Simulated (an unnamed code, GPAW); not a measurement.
## Work function of bismuthene bilayer, AA at several levels

How far do functional and basis move the work function of bismuthene bilayer, AA?

Program: GPAW 26.7.0 and the unnamed code. Level of theory: unnamed-code plane waves; layer without images along its normal, relaxation of atoms and in-plane cell, with D3(BJ) dispersion, in the first sound run; inputs show where later runs differ. Results are calculated unless marked as measured.

## 1. Starting point

The cell holds 4 atoms: 4 Bi. Cell: a = 4.340 Å, b = 4.340 Å, c = 24.480 Å, α = 90.0°, β = 90.0°, γ = 120.0°. Regions: layer 1: bismuthene, 2 atoms (2 Bi); layer 2: bismuthene, 2 atoms (2 Bi). Vacuum lies along c.

## 2. Relaxation

The atoms are relaxed first, since the surface dipole, and with it the work function, follows the positions of the outer layers.

input.yaml

```yaml
crystal:
  lattice:
    - [4.34, 0.0, 0.0]
    - [-2.17, 3.7585502524, 0.0]
    - [0.0, 0.0, 24.4800000012]
  atoms:
    - { symbol: Bi, position: [0.6666666667, 0.3333333333, 0.3676470588] }
    - { symbol: Bi, position: [0.3333333333, 0.6666666667, 0.4387254902] }
    - { symbol: Bi, position: [0.6666666667, 0.3333333333, 0.5612745098] }
    - { symbol: Bi, position: [0.3333333333, 0.6666666667, 0.6323529412] }
  periodic: [true, true, false]
kpoints:
  mp_grid: { grid: [9, 9, 1] }
hamiltonian:
  xc: pbe
  dispersion: d3bj
scf:
  occupations: { method: fermi_dirac, width: 0.05 }
relax:
  f_tol: 0.01
  max_steps: 90
  cell: {}
```

Command:

```sh
$ dft run input.yaml --threads 4 --pin off --max-ram 8192MiB --backend cpu --events-out ev --progress --plain --runs-dir out
```

Numbers of over 12 decimals in the logs are rounded to 6 here.

Log:

```text
Warning: crystal.periodic: the lattice vector that does not repeat stood 0.000° off the slab's normal, 24.480 Å along it as the deck builds it. The run solves the slab on a vector along the normal, 36.760 Å long, with every atom where it was (on the deck's vector they left 18.00 Å outside them, and the widest stretch free of ions among them is 3.00 Å). A fractional position that the run reports is one of the run's ce [...]
crystal.periodic: the lattice vector that does not repeat stood 0.000° off the slab's normal, 24.480 Å along it as the deck builds it. The run solves the slab on a vector along the normal, 36.760 Å long, with every atom where it was (on the deck's vector they left 18.00 Å outside them, and the widest stretch free of ions among them is 3.00 Å). A fractional position that the run reports is one of the run's cell, which [...]
Engine: dft, aarch64-unknown-linux-gnu
Pseudopotentials: kind: paw
Pseudopotential: Bi, paw, valence charge 15, recommended cutoff 420 eV (normal), Bi.paw
Functional definition: PBE
  parameter kappa = 0.804
  parameter beta = 0.066725
  exchange = pbe_x(kappa = kappa, mu = beta*pi^2/3)
  correlation = pbe_c(beta = beta)
Crystal: 4 atoms, lattice volume = 599.633 Å³
Basis set: ecut = 420 eV, 11829 PW (Γ), exchange–correlation on 60×60×500 points (8 copies of the dense FFT grid, shifted against one another)
Bands: 36, of which v1, the nominal top of the filled ones, is band 30 counted from 1 (29 counted from 0)
Symmetry: 12 space group operations
Space group: P-3m1 (ITA 164), of the structure as read, at distance tolerance 8.4e-5 Å
k-points: 12 of 81
Non-local potential: Bi, projectors of the file, l = 0: 2, l = 1: 2, l = 2: 2, l = 3: 2
PAW form: soft (Blöchl's): semilocal exchange-correlation on the pseudo side does not see the compensation charge
PAW one-centre angular grid: Bi, 590 points (default); XC on 64 Gauss nodes
Initial density: superposition of atomic densities (neutral atoms: chi_scale 0, normalization atom), corrected by the library's trained network
Initial wavefunctions: pseudopotential atomic-orbital guess
Functional: x = pbe(κ = 0.804, μ = 0.219515), c = pbe(β = 0.066725)
SCF iter   1: F=—  HF=-49587.066371 eV  |F-HF|=—  |Δ(HF+E_count)|=         —  Δρ=6.83e-4  dr2=9.98e-3  ethr=1.77e-3  ⟨swp⟩=14.8  Hψ=2948  notcnv=0
preconditioner: auto → LDOS  [insulator: Δε(μ)=0.269 eV  Ē_g=7.622 eV  σ=0.050 eV  W_gap=0.83  n_scr=74 (ndim 8)  ℏωp=6.8 eV  f_vac=0.711  D(μ)=0.16/eV (n_scr^D=2)  ε∞_Penn≈1.8  β→1.0]
SCF iter   2: F=—  HF=-49587.079795 eV  |F-HF|=—  |Δ(HF+E_count)|=   1.34e-2  Δρ=1.11e-3  dr2=1.00e-1  ethr=1.66e-5  ⟨swp⟩=3.3  Hψ=1111  notcnv=0  defer=8
SCF iter   3: F=—  HF=-49587.069882 eV  |F-HF|=—  |Δ(HF+E_count)|=   9.91e-3  Δρ=2.84e-4  dr2=5.10e-3  ethr=1.66e-5  ⟨swp⟩=3.0  Hψ=922  notcnv=0  defer=8
SCF iter   4: F=—  HF=-49587.069356 eV  |F-HF|=—  |Δ(HF+E_count)|=   5.26e-4  Δρ=5.60e-5  dr2=3.56e-5  ethr=8.49e-6  ⟨swp⟩=2.5  Hψ=523  notcnv=0  defer=8
SCF iter   5: F=—  HF=-49587.069391 eV  |F-HF|=—  |Δ(HF+E_count)|=   3.48e-5  Δρ=1.26e-5  dr2=3.88e-6  ethr=5.93e-8  ⟨swp⟩=4.1  Hψ=1272  notcnv=0  defer=6
SCF iter   6: F=—  HF=-49587.069392 eV  |F-HF|=—  |Δ(HF+E_count)|=   6.16e-7  Δρ=3.27e-6  dr2=1.48e-7  ethr=6.47e-9  ⟨swp⟩=2.8  Hψ=739  notcnv=0  defer=6
SCF iter   7: F=-49587.069392 eV  HF=-49587.069392 eV  |F-HF|=1.89e-8  |Δ(HF+E_count)|=   5.68e-8  Δρ=8.03e-7  dr2=7.02e-9  ethr=1.67e-10  ⟨swp⟩=6.9  Hψ=2121  notcnv=0
SCF 1 converged in 7 iterations: F = -49587.069392 eV  dr2 = 7.02e-9
  greatest PAW one-centre occupation: 0.987 electrons in one spin orbital (limit 2), on the Bi atom at site 2 (counted from 0), in its partial waves of l = 2
relax step   1: F+E_penalty+E_count = -49587.06939174 eV  Δ(F+E_penalty+E_count) = +0.000e0 eV  max|allowed force component| = 9.939e-2 eV/Å  Δτ_max = 0.0000 Å  P = -0.753 N/m  Ω = 599.633 Å³  fix = [c, alpha, beta]  reactions: c +0.000 N/m  (7 SCF iters, dr2 threshold 1.00e-7 eV, accepted)
Crystal: 4 atoms, lattice volume = 592.582 Å³
Basis set: ecut = 420 eV, 11493 PW (Γ), exchange–correlation on 60×60×500 points (8 copies of the dense FFT grid, shifted against one another)
Initial density: handed on by an earlier stage of this run
Initial wavefunctions: those handed on with the density
iter 1 solved again at ethr=2.28e-5 eV; its pass at ethr=3.10e-3 eV (dr2=1.37e-2 eV) is discarded
SCF iter   1: F=—  HF=-49587.072749 eV  |F-HF|=—  |Δ(HF+E_count)|=         —  Δρ=1.83e-3  dr2=1.56e-2  ethr=2.28e-5  ⟨swp⟩=3.1  Hψ=2932  notcnv=0
preconditioner: auto → LDOS  [insulator: Δε(μ)=0.237 eV  Ē_g=7.727 eV  σ=0.050 eV  W_gap=0.77  n_scr=74 (ndim 8)  ℏωp=6.8 eV  f_vac=0.716  D(μ)=0.25/eV (n_scr^D=2)  ε∞_Penn≈1.8  β→1.0]
SCF iter   2: F=—  HF=-49587.076177 eV  |F-HF|=—  |Δ(HF+E_count)|=   3.43e-3  Δρ=7.36e-4  dr2=3.73e-2  ethr=2.28e-5  ⟨swp⟩=3.8  Hψ=991  notcnv=0  recentre
SCF iter   3: F=—  HF=-49587.073235 eV  |F-HF|=—  |Δ(HF+E_count)|=   2.94e-3  Δρ=7.67e-4  dr2=1.49e-2  ethr=2.28e-5  ⟨swp⟩=2.6  Hψ=606  notcnv=0
SCF iter   4: F=—  HF=-49587.071941 eV  |F-HF|=—  |Δ(HF+E_count)|=   1.29e-3  Δρ=7.65e-5  dr2=4.60e-5  ethr=2.28e-5  ⟨swp⟩=2.1  Hψ=521  notcnv=0
SCF iter   5: F=—  HF=-49587.072043 eV  |F-HF|=—  |Δ(HF+E_count)|=   1.02e-4  Δρ=1.88e-5  dr2=3.57e-6  ethr=7.67e-8  ⟨swp⟩=3.6  Hψ=943  notcnv=0
SCF iter   6: F=-49587.072043 eV  HF=-49587.072043 eV  |F-HF|=3.22e-7  |Δ(HF+E_count)|=   9.60e-8  Δρ=8.17e-6  dr2=2.06e-7  ethr=6.67e-10  ⟨swp⟩=5.8  Hψ=2741  notcnv=0
SCF 2 converged in 6 iterations: F = -49587.072043 eV  dr2 = 2.06e-7
relax step   2: F+E_penalty+E_count = -49587.07204294 eV  Δ(F+E_penalty+E_count) = -2.651e-3 eV  max|allowed force component| = 1.395e-1 eV/Å  Δτ_max = 0.0925 Å  P = +0.101 N/m  Ω = 592.582 Å³  energy of the carried Pulay correction = +3.031e-4 eV  fix = [c, alpha, beta]  reactions: c +0.000 N/m  (6 SCF iters, dr2 threshold 4.00e-7 eV, accepted)
Crystal: 4 atoms, lattice volume = 590.404 Å³
Basis set: ecut = 420 eV, 11481 PW (Γ), exchange–correlation on 60×60×500 points (8 copies of the dense FFT grid, shifted against one another)
iter 1 solved again at ethr=1.05e-5 eV; its pass at ethr=3.10e-3 eV (dr2=6.32e-3 eV) is discarded
SCF iter   1: F=—  HF=-49587.078352 eV  |F-HF|=—  |Δ(HF+E_count)|=         —  Δρ=1.11e-3  dr2=5.49e-3  ethr=1.05e-5  ⟨swp⟩=4.0  Hψ=3025  notcnv=0
preconditioner: auto → LDOS  [insulator: Δε(μ)=0.249 eV  Ē_g=7.670 eV  σ=0.050 eV  W_gap=0.84  n_scr=74 (ndim 8)  ℏωp=6.8 eV  f_vac=0.711  D(μ)=0.20/eV (n_scr^D=2)  ε∞_Penn≈1.8  β→1.0]
SCF iter   2: F=—  HF=-49587.079207 eV  |F-HF|=—  |Δ(HF+E_count)|=   8.54e-4  Δρ=4.43e-4  dr2=1.03e-2  ethr=9.15e-6  ⟨swp⟩=3.1  Hψ=937  notcnv=0
SCF iter   3: F=—  HF=-49587.078621 eV  |F-HF|=—  |Δ(HF+E_count)|=   5.86e-4  Δρ=3.39e-4  dr2=7.05e-3  ethr=9.15e-6  ⟨swp⟩=3.2  Hψ=868  notcnv=0
SCF iter   4: F=—  HF=-49587.078002 eV  |F-HF|=—  |Δ(HF+E_count)|=   6.19e-4  Δρ=1.34e-4  dr2=8.45e-4  ethr=9.15e-6  ⟨swp⟩=1.6  Hψ=439  notcnv=0
SCF iter   5: F=—  HF=-49587.077919 eV  |F-HF|=—  |Δ(HF+E_count)|=   8.32e-5  Δρ=3.07e-5  dr2=3.88e-5  ethr=1.41e-6  ⟨swp⟩=2.3  Hψ=564  notcnv=0
SCF iter   6: F=—  HF=-49587.077978 eV  |F-HF|=—  |Δ(HF+E_count)|=   5.91e-5  Δρ=6.16e-6  dr2=1.54e-6  ethr=6.47e-8  ⟨swp⟩=2.3  Hψ=719  notcnv=0
SCF iter   7: F=-49587.077978 eV  HF=-49587.077978 eV  |F-HF|=9.44e-9  |Δ(HF+E_count)|=   2.93e-8  Δρ=1.65e-6  dr2=1.56e-8  ethr=6.67e-10  ⟨swp⟩=7.1  Hψ=2165  notcnv=0
SCF 3 converged in 7 iterations: F = -49587.077978 eV  dr2 = 1.56e-8
relax step   3: F+E_penalty+E_count = -49587.07797791 eV  Δ(F+E_penalty+E_count) = -5.935e-3 eV  max|allowed force component| = 2.978e-2 eV/Å  Δτ_max = 0.0610 Å  P = -0.124 N/m  Ω = 590.404 Å³  energy of the carried Pulay correction = +3.975e-4 eV  fix = [c, alpha, beta]  reactions: c -0.000 N/m  (7 SCF iters, dr2 threshold 4.00e-7 eV, accepted)
[...]
relax step   4: F+E_penalty+E_count = -49587.07821121 eV  Δ(F+E_penalty+E_count) = -2.333e-4 eV  max|allowed force component| = 9.737e-3 eV/Å  Δτ_max = 0.0028 Å  P = -0.044 N/m  Ω = 589.482 Å³  energy of the carried Pulay correction = +4.376e-4 eV  fix = [c, alpha, beta]  reactions: c -0.000 N/m  (6 SCF iters, dr2 threshold 5.54e-8 eV, accepted)
Initial wavefunctions: pseudopotential atomic-orbital guess (no wavefunctions were taken with the density)
iter 1 solved again at ethr=1.12e-7 eV; its pass at ethr=3.10e-3 eV (dr2=6.69e-5 eV) is discarded
SCF iter   1: F=—  HF=-49587.078136 eV  |F-HF|=—  |Δ(HF+E_count)|=         —  Δρ=1.14e-5  dr2=1.48e-7  ethr=1.12e-7  ⟨swp⟩=7.1  Hψ=4922  notcnv=0
SCF iter   2: F=—  HF=-49587.077755 eV  |F-HF|=—  |Δ(HF+E_count)|=   3.81e-4  Δρ=2.54e-6  dr2=4.37e-8  ethr=2.47e-10  ⟨swp⟩=4.0  Hψ=1222  notcnv=0
SCF iter   3: F=—  HF=-49587.077755 eV  |F-HF|=—  |Δ(HF+E_count)|=   2.83e-9  Δρ=1.19e-6  dr2=8.28e-8  ethr=7.29e-11  ⟨swp⟩=2.6  Hψ=818  notcnv=0
SCF iter   4: F=—  HF=-49587.077755 eV  |F-HF|=—  |Δ(HF+E_count)|=   6.83e-9  Δρ=6.13e-7  dr2=2.61e-9  ethr=7.29e-11  ⟨swp⟩=2.8  Hψ=536  notcnv=0
SCF iter   5: F=—  HF=-49587.077755 eV  |F-HF|=—  |Δ(HF+E_count)|=  8.08e-10  Δρ=2.00e-7  dr2=4.01e-10  ethr=4.35e-12  ⟨swp⟩=2.6  Hψ=833  notcnv=0
SCF iter   6: F=-49587.077755 eV  HF=-49587.077755 eV  |F-HF|=1.60e-10  |Δ(HF+E_count)|=  1.09e-10  Δρ=4.41e-8  dr2=1.37e-11  ethr=1.00e-12  ⟨swp⟩=8.2  Hψ=3420  notcnv=0
SCF 5 converged in 6 iterations: F = -49587.077755 eV  dr2 = 1.37e-11
relax step   5: F+E_penalty+E_count = -49587.07775481 eV  Δ(F+E_penalty+E_count) = +4.564e-4 eV  max|allowed force component| = 9.696e-3 eV/Å  Δτ_max = 0.0000 Å  P = -0.043 N/m  Ω = 589.482 Å³  fix = [c, alpha, beta]  reactions: c -0.000 N/m  stress off target by 4.30e-2 N/m on what of the cell is left free  SCF on the basis re-selected at this cell (its energy is not comparable with the rows above)  (6 SCF iters)
basis re-selected at this cell: Δ(F+E_penalty+E_count) = +4.564e-4 eV, ΔP = +0.001 N/m vs the last step (what re-selecting the basis moved, of the pressure what is left beyond the Pulay correction that the steps carried, after the strain that the cell walked since its last selection, with what the two solves' SCF thresholds leave and, on support functions, any second-order correction that the steps lacked; it is no m [...]
SCF converged after 6 iterations
Free energy (F): -49587.077755 eV
Harris-Foulkes:  -49587.077755 eV  (|F-HF|=1.60e-10)
Internal energy: -49587.075394 eV  (E = F + TS)
E sigma→0 (E₀):  -49587.076574 eV
Entropy (-TS):   -0.002361 eV (-0.590 meV/atom)
Fermi energy:    -3.881118 eV
--- Per-component energies (eV) ---
  E_band       = -1252.954664
  E_kinetic    = 1209.628963
  E_local      = -133754.129484  (includes V_loc(G=0)·N_el)
  E_nonlocal   = 2236.963424
  E_hartree    = 65386.827710
  E_xc         = -603.352507
  E_vxc        = -574.607854  (∫ρ·V_xc dr)
  E_paw        = -42653.032972  (= ΣΔE_a)
  E_vpaw       = -1144.463277  (= ΣTr[D̂ρ^β])
  E_aug_tail   = -0.001745  (compensation charges beyond the density's cutoff)
  E_ewald      = 58591.277098
  E_disp       = -1.255880  (pairwise vdW)
  E_smearing   = -0.002361  (= −TS)
  E_closure    = -0.000000  (closes the sum)
  Σ components = -49587.077755   (vs F -49587.077755, Δ=0.00e0)
--- Forces (eV/Å), atoms counted from 1 ---
  atom   1  Bi     0.00000000    -0.00000000     0.00711727
  atom   2  Bi    -0.00000000     0.00000000    -0.00969599
  atom   3  Bi     0.00000000    -0.00000000     0.00969599
  atom   4  Bi    -0.00000000     0.00000000    -0.00711727
  max |Σ_I F_I| component: 1.88e-18 eV/Å
--- 2D stress c σ (N/m, compression-positive) ---
       -0.042979      -0.000000      -0.000000
       -0.000000      -0.042979      -0.000000
       -0.000000      -0.000000      -0.000000
  P = ½ c Tr σ = -0.0430 N/m
--- Relaxed structure (4 steps of the walk, 4 accepted, 1 SCFs on fresh bases) ---
  F+E_penalty+E_count = -49587.07775481 eV   max|allowed force component| = 9.696e-3 eV/Å   (the final SCF, on the basis selected at the relaxed cell)
  cell:  # Å, volume = 589.4823 Å³
    - [4.303109, 0, 0]
    - [-2.151554, 3.726601, 0]
    - [0, 0, 36.760000]
  atoms:
    - { symbol: Bi, position: [0.666667, 0.333333, 0.245645] }
    - { symbol: Bi, position: [0.333333, 0.666667, 0.293129] }
    - { symbol: Bi, position: [0.666667, 0.333333, 0.372812] }
    - { symbol: Bi, position: [0.333333, 0.666667, 0.420296] }
```

The job ended after 18 s (4 threads of Arm Neoverse V2, shared host; peak memory 1 GiB).

Relaxation path:

| step | energy less that of the first step (eV) | largest force component (eV/Å) | volume (Å³) |
| --- | --- | --- | --- |
| 1 | 0.0000 | 0.0994 | 599.63 |
| 2 | -0.0027 | 0.1395 | 592.58 |
| 3 | -0.0086 | 0.0298 | 590.40 |
| 4 | -0.0088 | 0.0097 | 589.48 |
| 5* | -0.0084 | 0.0097 | 589.48 |

Relaxation steps marked * repeat the geometry before them on a plane-wave basis chosen anew for their cell, so energy and pressure can jump there.

Forces are held to the 12 operations that the run works with; a distortion that breaks them can't arise in this run.

| cell as run | before | after | change |
| --- | --- | --- | --- |
| a (Å) | 4.340 | 4.303 | -0.9 % |
| b (Å) | 4.340 | 4.303 | -0.9 % |

The atoms that moved most (Å, along periodic axes as changes of fractional coordinates times the final cell, across vacuum about the mean position):

| atom | dx | dy | dz | length |
| --- | --- | --- | --- | --- |
| Bi2 | 0.000 | 0.000 | 0.035 | 0.035 |
| Bi3 | 0.000 | 0.000 | -0.035 | 0.035 |
| Bi4 | 0.000 | 0.000 | -0.030 | 0.030 |
| Bi1 | 0.000 | 0.000 | 0.030 | 0.030 |

The relaxed structure:

```
Bi
1.0
     4.30311    0.00000    0.00000
    -2.15155    3.72660    0.00000
     0.00000    0.00000   36.76000
Bi
4
Direct
  0.66667 0.33333 0.24565
  0.33333 0.66667 0.29313
  0.66667 0.33333 0.37281
  0.33333 0.66667 0.42030
```

This step gave:

- free energy: -49587.0778 eV
- smearing term TS: 0.002361 eV
- gap by band count: 0.2491 eV
- symmetry operations: 12

The relaxation lowered the energy of the cell by 0.00836 eV.

## 3. Plane waves, PBE

The work function is the vacuum plateau of the electrostatic potential less the Fermi level; a dipole layer lets the two faces have plateaus of their own.

This step: GPAW, PAW setups; slab in vacuum (GPAW 26.7.0).

The cell differs from the one that the last finished run ended in (c 36.760 → 24.420 Å).

run.py

```python
import json
import numpy as np
from ase import Atoms
from gpaw import GPAW, PW

slab = Atoms(
    ['Bi', 'Bi', 'Bi', 'Bi'],
    positions=[
        [2.15155, 1.24220, 9.00000],
        [-0.00000, 2.48440, 10.74550],
        [2.15155, 1.24220, 13.67465],
        [-0.00000, 2.48440, 15.42015]],
    cell=[[4.30311, 0.0, -0.0], [-2.15155, 3.7266, 0.0], [-0.0, -0.0, 24.4202]],
    pbc=[True, True, False])

slab.calc = GPAW(mode=PW(400), xc='PBE', kpts={'size': (9, 9, 1), 'gamma': True},
                 occupations={'name': 'fermi-dirac', 'width': 0.05}, nbands='160%',
                 convergence={'density': 1e-05}, maxiter=200,
                 poissonsolver={'dipolelayer': 'xy'},
                 symmetry={'tolerance': 1e-3}, txt='slab.txt')
result = {}
energy = slab.get_potential_energy()
fermi = slab.calc.get_fermi_level()
v = slab.calc.get_electrostatic_potential().mean((0, 1)) - fermi
n = slab.calc.get_pseudo_density().mean((0, 1))
L = slab.cell[2, 2]
z = np.arange(len(v)) * L / len(v)
low, high = slab.positions[:, 2].min(), slab.positions[:, 2].max()
below, above = np.interp([low - 6.8, high + 6.8], z, v)
slopes = [np.interp(x, z, np.gradient(v, z)) for x in (low - 6.8, high + 6.8)]
eps = np.array([[slab.calc.get_eigenvalues(k, s) for k in range(len(slab.calc.get_ibz_k_points()))]
                for s in range(slab.calc.get_number_of_spins())]) - fermi
top, bottom = eps[eps < 0].max(), eps[eps > 0].min()
dipole = slab.get_dipole_moment()[2]
print(f'energy {energy:.4f} eV, Fermi level {fermi:.4f} eV, dipole {dipole:.5f} e A')
print(f'potential 6.8 A off the faces, from the Fermi level: lower {below:.4f} eV, upper {above:.4f} eV')
print(f'slope of the potential there: lower {slopes[0]:.5f}, upper {slopes[1]:.5f} eV/A')
print(f'nearest levels on the mesh: {top:.4f} and {bottom:.4f} eV')
print('magnetic moment', round(slab.get_magnetic_moment(), 3))
result.update(energy=energy, fermi=fermi, dipole=dipole, below=below, above=above, slopes=slopes, edges=[top, bottom],
              z=z.tolist(), v=v.tolist(), n=n.tolist(), positions=slab.positions.tolist(),
              forces=slab.get_forces(apply_constraint=False).tolist(), moments=slab.get_magnetic_moments().tolist())
json.dump(result, open('result.json', 'w'))
```

Command:

```sh
$ OMP_NUM_THREADS=1 OPENBLAS_NUM_THREADS=1 python run.py
```

Log:

```text
energy -18.1627 eV, Fermi level -0.2461 eV, dipole -0.00043 e A
potential 6.8 A off the faces, from the Fermi level: lower 3.8981 eV, upper 3.9069 eV
slope of the potential there: lower -0.00008, upper 0.00008 eV/A
nearest levels on the mesh: -0.1637 and 0.1227 eV
magnetic moment 0.0
```

Numbers from this step:

| Item | Value |
| --- | --- |
| dipole along the normal | -4.31e-4 e·Å |
| levels nearest the Fermi level on the mesh | -0.1637, 0.1227 eV from the Fermi level |
| upper work function | 3.907 eV |
| lower work function | 3.898 eV |

The electrostatic potential energy of an electron (without an applied field's), less the Fermi level, planar mean oscillates, so the rows of the table below give means over windows of 1 Å about each position, cut where the curve ends. Its maxima inside the range that stand out by 2 % of the span (Å: eV): 9.9: -4.13, 12.2: 2.06, 14.6: -4.13. Its minima: 9.1: -13.4, 10.8: -13.4, 13.6: -13.4, 15.4: -13.4.

The electrostatic potential energy of an electron (without an applied field's), less the Fermi level, planar mean by z; means over each step:

z (Å), electrostatic potential energy of an electron (without an applied field's), less the Fermi level, planar mean (eV) and a bar from the least value:
```
        0        3.9 ##############################
        1        3.9 ##############################
        2        3.9 ##############################
        3        3.9 ##############################
        4        3.9 ##############################
        5        3.9 ##############################
        6        3.9 ##############################
        7        3.6 #############################
        8        0.0 ######################
        9      -10.8 
       10       -6.3 #########
       11       -9.4 ###
       12        1.1 ########################
       13       -4.0 ##############
       14       -9.5 ###
       15       -8.8 ####
       16       -5.2 ###########
       17        3.0 ############################
       18        3.8 ##############################
       19        3.9 ##############################
       20        3.9 ##############################
       21        3.9 ##############################
       22        3.9 ##############################
       23        3.9 ##############################
       24        3.9 ##############################
```

The pseudo valence density, planar mean by z:

z (Å), pseudo valence density, planar mean (e/Å³) and a bar:
```
      5.0      0.000 
      5.5      0.000 
      6.0      0.001 
      6.5      0.002 
      7.0      0.009 
      7.5      0.031 #
      8.0      0.107 ####
      8.5      0.351 ############
      9.0      0.895 ##############################
      9.5      0.412 ##############
     10.0      0.295 ##########
     10.5      0.709 ########################
     11.0      0.674 #######################
     11.5      0.192 ######
     12.0      0.077 ###
     12.5      0.088 ###
     13.0      0.223 #######
     13.5      0.767 ##########################
     14.0      0.598 ####################
     14.5      0.287 ##########
     15.0      0.489 ################
     15.5      0.875 #############################
     16.0      0.287 ##########
     16.5      0.088 ###
     17.0      0.026 #
     17.5      0.007 
     18.0      0.002 
     18.5      0.001 
     19.0      0.000 
     19.5      0.000
```

Force by atom:

| atom | x (eV/Å) | y (eV/Å) | z (eV/Å) | size |
| --- | --- | --- | --- | --- |
| Bi1 | 0.0000 | 0.0000 | -0.0879 | 0.0879 |
| Bi2 | 0.0000 | 0.0000 | -0.0715 | 0.0715 |
| Bi3 | 0.0000 | 0.0000 | 0.0715 | 0.0715 |
| Bi4 | 0.0000 | 0.0000 | 0.0879 | 0.0879 |

The potential is flat to 8.0e-5 eV/Å where it is read, so the vacuum is wide enough. The geometry is the other program's minimum (found with a dispersion term); here the largest force on a free atom is 0.088 eV/Å.

(Continued in part 2 of 3.)

[Logs are printed without paths, hosts, clocks, repeated set-up lines and the standing remarks that a program may print on its own settings, such as how far it seeks lower states.]

[Hosts, paths, dates, database ids (printed as entryN), source tags and the programs' standing remarks are cut or masked in the printed files.]
